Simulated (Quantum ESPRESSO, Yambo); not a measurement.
# Quasiparticle gap of Te2Mo (2H monolayer) in Yambo, part 2 of 3

Wanted: ground state, empty states, screening and self-energy for Te2Mo (2H monolayer).

Quantum ESPRESSO 7.5 and Yambo 5.3.0; PBE and many-body steps on it, plane waves. Known limits of the many-body steps: not at the basis limit; no spin-orbit coupling.

So far. Step 2 (Ground state): The gap is direct, at (0.333, 0.333, 0.000). Step 3 (Bands along the symmetry lines): The gap is 1.070 eV, as in the run before at this level.

**4. Empty states on the mesh, 6×6×1 mesh, 279 bands**

Level of this step: DFT, PBE, plane waves, norm-conserving pseudopotentials (Quantum ESPRESSO).

The sums over transitions need many empty states on a uniform mesh; this step solves for them.

pw.in

```
&control
  calculation = 'nscf'
  prefix = 'x'
  outdir = 'o'
  pseudo_dir = 'pseudo'
/
&system
  ibrav = 0
  nat = 3
  ntyp = 2
  ecutwfc = 88.0
  nbnd = 279
  force_symmorphic = .true.
/
&electrons
  conv_thr = 1e-9
  electron_maxstep = 80
  diago_full_acc = .true.
  diago_thr_init = 5e-6
/
ATOMIC_SPECIES
  Mo 95.95 Mo.upf
  Te 127.6 Te.upf
CELL_PARAMETERS angstrom
  3.5604221049 0.0000000003 0.0000000000
  -1.7802110527 3.0834159909 0.0000000000
  0.0000000000 0.0000000000 17.0000000000
ATOMIC_POSITIONS crystal
  Mo 0.3333333333 0.6666666667 0.5000000000
  Te 0.6666666667 0.3333333333 0.6064934401
  Te 0.6666666667 0.3333333333 0.3935065599
K_POINTS automatic
  6 6 1 0 0 0
```

Command:

```sh
> OMP_NUM_THREADS=1 mpirun -n 4 pw.x -nk 4 -in pw.in > pw.out
```

What it wrote:

```text
[banner, memory and clock lines left out]
Program PWSCF v.7.5 starts

     Atomic positions and unit cell read from directory:
     o/x.save/

     Message from routine setup:
     using ibrav=0 with symmetry is DISCOURAGED, use correct ibrav instead

     G-vector sticks info

     bravais-lattice index     =            0
     lattice parameter (alat)  =       6.7282  a.u.
     unit-cell volume          =    1259.4448 (a.u.)^3
     number of atoms/cell      =            3
     number of atomic types    =            2
     number of electrons       =        62.00
     number of Kohn-Sham states=          279
     kinetic-energy cutoff     =      88.0000  Ry
     charge density cutoff     =     352.0000  Ry
     Exchange-correlation= PBE
                           (   1   4   3   4   0   0   0)

     celldm(1)=   6.728223  celldm(2)=   0.000000  celldm(3)=   0.000000
     celldm(4)=   0.000000  celldm(5)=   0.000000  celldm(6)=   0.000000

     crystal axes: (cart. coord. in units of alat)
               a(1) = (   1.000000   0.000000   0.000000 )
               a(2) = (  -0.500000   0.866025   0.000000 )
               a(3) = (   0.000000   0.000000   4.774715 )

     reciprocal axes: (cart. coord. in units 2 pi/alat)
               b(1) = (  1.000000  0.577350 -0.000000 )
               b(2) = ( -0.000000  1.154701  0.000000 )
               b(3) = (  0.000000 -0.000000  0.209437 )
     Pseudo is Norm-conserving + core correction, Zval = 14.0
     Generated using ONCVPSP code by D. R. Hamann
     Using radial grid of 1640 points,  6 beta functions with:
     Pseudo is Norm-conserving + core correction, Zval = 24.0
     Generated using ONCVPSP code by D. R. Hamann
     Using radial grid of 1294 points,  8 beta functions with:
     Mo               14.00    95.95000     Mo( 1.00)
     Te               24.00   127.60000     Te( 1.00)

     12 Sym. Ops. (no inversion) found

   Cartesian axes

     site n.     atom                  positions (alat units)
         1        Mo     tau(   1) = (  -0.0000000   0.5773503   2.3873574  )
         2        Te     tau(   2) = (   0.5000000   0.2886751   2.8958332  )
         3        Te     tau(   3) = (   0.5000000   0.2886751   1.8788816  )

     number of k points=     7
                       cart. coord. in units 2pi/alat
        k(    1) = (   0.0000000   0.0000000   0.0000000), wk =   0.0555556
        k(    2) = (  -0.0000000   0.1924501   0.0000000), wk =   0.3333333
        k(    3) = (  -0.0000000   0.3849002   0.0000000), wk =   0.3333333
        k(    4) = (   0.0000000  -0.5773503   0.0000000), wk =   0.1666667
        k(    5) = (   0.1666667   0.2886751   0.0000000), wk =   0.3333333
        k(    6) = (   0.1666667   0.4811252   0.0000000), wk =   0.6666667
        k(    7) = (   0.3333333   0.5773503   0.0000000), wk =   0.1111111

     Dense  grid:   140345 G-vectors     FFT dimensions: (  45,  45, 192)

     The potential is recalculated from file :
     o/x.save/charge-density

     Starting wfcs are   36 randomized atomic wfcs +  243 random wfcs

     Band Structure Calculation

     End of band structure calculation

          k = 0.0000 0.0000 0.0000 ( 17477 PWs)   bands (ev):

  -156.5656-156.5656-106.6138-106.6138-106.6138-106.6138-106.5440-106.5440
   -58.1082 -33.9132 -33.9132 -33.9031 -33.9031 -33.8503 -33.8503 -33.8402
   -33.8402 -33.8281 -33.8198 -32.2483 -32.1233 -32.1233  -9.9051  -8.9848
    -2.2916   0.9034   0.9773   0.9773   1.7380   1.7380   2.1615   5.6279
[...]
[... 23 further rows ...]
[...]
68.1025  68.4324  68.4324  68.5826  68.5826  68.7254  68.7290

          k =-0.0000 0.1925 0.0000 ( 17487 PWs)   bands (ev):

  -156.5656-156.5656-106.6139-106.6139-106.6139-106.6139-106.5440-106.5440
[...]
[... 23 further rows ...]
[...]
67.1980  67.2678  67.6522  67.7225  67.8148  68.1355  68.3242

          k =-0.0000 0.3849 0.0000 ( 17548 PWs)   bands (ev):

  -156.5656-156.5656-106.6140-106.6140-106.6139-106.6139-106.5440-106.5440
[...]
22.8117  22.8600  23.1516  23.3295  23.8069  24.4391  24.6463  24.9279
     [... 23 further rows ...]
    66.2498  66.5808  66.6600  66.9324  66.9787  67.3110  67.7152  67.8613
    68.2847  68.4269  68.5847  68.8528  69.2028  69.2127  69.3393

          k = 0.0000-0.5774 0.0000 ( 17560 PWs)   bands (ev):

     [... further k-points ...]

     highest occupied, lowest unoccupied level (ev):     2.6091    3.6787

     XML data file, pseudopotentials, collected wavefunctions
```

The job ended after 3.1 min (4 MPI ranks of Arm Neoverse V1, shared host; peak memory 1.9 GiB).

Numbers from this step:

```
gap                                                           : 1.070 eV
k of the valence top                                          : 0.3333, 0.3333, 0
k of the conduction bottom                                    : 0.3333, 0.3333, 0
least direct gap                                              : 1.070 eV
k points computed                                             : 7
lowest point of the top converged band, above the valence top : 65.7151 eV
```

On this mesh the gap is 1.070 eV.

**5. Conversion and set-up**

This step: Yambo 5.3.0; conversion and set-up on PBE, plane waves, norm-conserving pseudopotentials.

The states are converted to the many-body program's format and the q mesh is built.

Command:

```sh
> (cd o/x.save; p2y > p2y.log; mv SAVE ../..); yambo > setup.log
```

What it wrote:

```text
 Yambo, version 5.3.0

 [02] CORE Variables Setup
 =========================

  [02.01] Unit cells
  ==================

  Cell kind             :  HCP
  Atoms in the cell     :  Mo  Te
  number of Mo atoms    :  1
  number of Te atoms    :  2

  List of atomic masses
  Mass of Mo    :  95.95000
  Mass of Te    :  127.6000

  List of atomic coordinates    : [cc]
  Mo1       : -0.65136E-09   3.8845       16.063      order 1
  Te1       :   3.36411   1.94227  19.48381  order 2
  Te2       :   3.36411   1.94227  12.64153  order 3

  Alat factors          :   6.72822   5.82681  32.12534 [a.u.]
  Direct lattice volume :   1259.44    [a.u.]
  Direct lattice vectors:  A[ 1 ]  A[ 2 ]  A[ 3 ]
   A[ 1 ]:   1.0000      0.97295E-10   0.0000      [iru]
    6.7282      0.56692E-09   0.0000      [cc]
   A[ 2 ]: -0.500000  1.000000  0.000000  [iru]
  -3.364111  5.826812  0.000000  [cc]
   A[ 3 ]:  0.000000  0.000000  1.000000  [iru]
    0.00000   0.00000  32.12534  [cc]

  Recip. lattice volume :  0.196952 [a.u.]
  Recip. lattice vectors:  B[ 1 ]  B[ 2 ]  B[ 3 ]
   B[ 1 ]:  1.000000  0.500000  0.000000  [iku]
   0.933855  0.539162 -0.000000  [cc]
   B[ 2 ]: -0.97295E-10   1.0000       0.0000      [iku]
  -0.90859E-10   1.0783       0.0000      [cc]
   B[ 3 ]:  0.000000  0.000000  1.000000  [iku]
   0.000000 -0.000000  0.195583  [cc]

  [02.02] Symmetries
  ==================

  Inversion symmetry    : yes
  Spatial inversion     : no
  Inversion index       :  13
  K-space Time-reversal : yes
  Magnetic symmetries   : no
  Time-reversal derived K-space symmetries:  13  24
  Group table correct   : yes
  Symmetries units      :  [cc]

   [S  1]:   1.0000      0.13695E-26   0.0000      0.14354E-17   1.0000       0.0000       0.0000       0.0000       1.0000
   [S  2]:  -1.0000     -0.16852E-09   0.0000     -0.16216E-09   1.0000       0.0000       0.0000       0.0000      -1.0000
   [S  3]: -0.500000  0.866025  0.000000 -0.866025 -0.500000  0.000000  0.000000  0.000000  1.000000
[...]
[S  9]: -0.500000 -0.866025  0.000000  0.866025 -0.500000  0.000000  0.000000  0.000000 -1.000000
   [S 10]: -0.500000  0.866025  0.000000 -0.866025 -0.500000  0.000000  0.000000  0.000000 -1.000000
     [... 12 further rows ...]
   [S*23]: -0.500000 -0.866025 -0.000000 -0.866025  0.500000 -0.000000 -0.000000 -0.000000 -1.000000
   [S*24]: -0.500000  0.866025 -0.000000  0.866025  0.500000 -0.000000 -0.000000 -0.000000 -1.000000

  [02.03] Reciprocal space
  ========================

  nG shells         :   6374
  nG charge         :  140345
  nG WFs            :  21027
  nC WFs            :  17598
  G-vecs. in first 80 shells:  [ Number ]
     1    3    5    7    9   11   17   29   41
    43   55   67   69   81   83   95  107  109
   115  127  139  151  153  165  177  189  201
[...]
777   789   801   803   815   827   851   863
  ...
[...]
K/Q-points units:
  rlu = crystal or reduced units; cc = cartesian coordinates; iku = interal k-units

  K [1]          [rlu]:  0.000000  0.000000  0.000000
         WF components:  17477
  K [2]          [rlu]: -0.98336E-26  0.16667       0.0000
         WF components:  17487
  K [3]          [rlu]: -0.96500E-26  0.33333       0.0000
         WF components:  17548
  K [4]          [rlu]:  0.96532E-28 -0.50000       0.0000
         WF components:  17560
  K [5]          [rlu]:  0.166667  0.166667  0.000000
         WF components:  17534
  K [6]          [rlu]:  0.166667  0.333333  0.000000
         WF components:  17593
  K [7]          [rlu]:  0.333333  0.333333  0.000000
         WF components:  17598

  [02.05] Energies & Occupations
  ==============================

  [X] === General ===
  [X] Electronic Temperature                        :  0.000000  0.000000 [eV K]
  [X] Bosonic    Temperature                        :  0.000000  0.000000 [eV K]
  [X] Finite Temperature mode                       : no
  [X] El. density                                   :  0.33221E+24 [cm-3]
  [X] Fermi Level                                   :  2.609118 [eV]

  [X] === Gaps and Widths ===
  [X] Conduction Band Min                           :  1.069542 [eV]
  [X] Valence Band Max                              :  0.000000 [eV]
  [X] Filled Bands                                  :  31
  [X] Empty Bands                                   :   32  279
  [X] Direct Gap                                    :  1.069542 [eV]
  [X] Direct Gap localized at k                     :   7
  [X] Indirect Gap                                  :  1.069542 [eV]
  [X] Indirect Gap between kpts                     :   7   7
  [X] Last valence band width                       :  0.685569 [eV]
  [X] 1st conduction band width                     :  1.949223 [eV]

  E @ K [1]:  [eV]
  -159.1747 -159.1747 -109.2230 -109.2230 -109.2230 -109.2230 -109.1531 -109.1531
[...]
occ @ K [1]
[...]
E @ K [2]:  [eV]
[...]
occ @ K [2]
[...]
E @ K [3]:  [eV]
[...]
occ @ K [3]
[...]
E @ K [4]:  [eV]
[...]
occ @ K [4]
[...]
E @ K [5]:  [eV]
[...]
occ @ K [5]
[...]
E @ K [6]:  [eV]
[...]
occ @ K [6]
[...]
E @ K [7]:  [eV]
[...]
occ @ K [7]
[...]
0.000000  0.000000  0.000000  0.000000  0.000000  0.000000  0.000000  0.000000
   0.000000  0.000000  0.000000  0.000000  0.000000  0.000000  0.000000  0.000000

 [03] Transferred momenta grid and indexing
 ==========================================

 IBZ Q-points                                      :   7
 BZ  Q-points                                      :   36

 K/Q-points units:
 rlu = crystal or reduced units; cc = cartesian coordinates; iku = interal k-units

 Q [1]          [rlu]:  0.000000  0.000000  0.000000
 Q [2]          [rlu]:  0.27625E-18  0.16667       0.0000
 Q [3]          [rlu]:  0.55249E-18  0.33333       0.0000
 Q [4]          [rlu]: -0.82874E-18 -0.50000       0.0000
 Q [5]          [rlu]:  0.166667  0.166667  0.000000
 Q [6]          [rlu]:  0.166667  0.333333  0.000000
 Q [7]          [rlu]:  0.333333  0.333333  0.000000

  [03.01] X indexes
  =================

   [03.01.01] Sigma indexes
   ========================

 [06] Game Over & Game summary
```

[end of part 2 of 3]

[Paths, hosts, dates, memory and timing lines, banners, echoed tables and standing remarks are left out of the program output.]

[Logs are printed without paths, hosts, clocks, repeated set-up lines and the standing remarks that a program may print on its own settings, such as how far it seeks lower states.]

[Runs of the session that timed out or met a known fault of the program may be left out.]

[Hosts, paths, dates, database ids (printed as entryN), source tags and the programs' standing remarks are cut or masked in the printed files.]
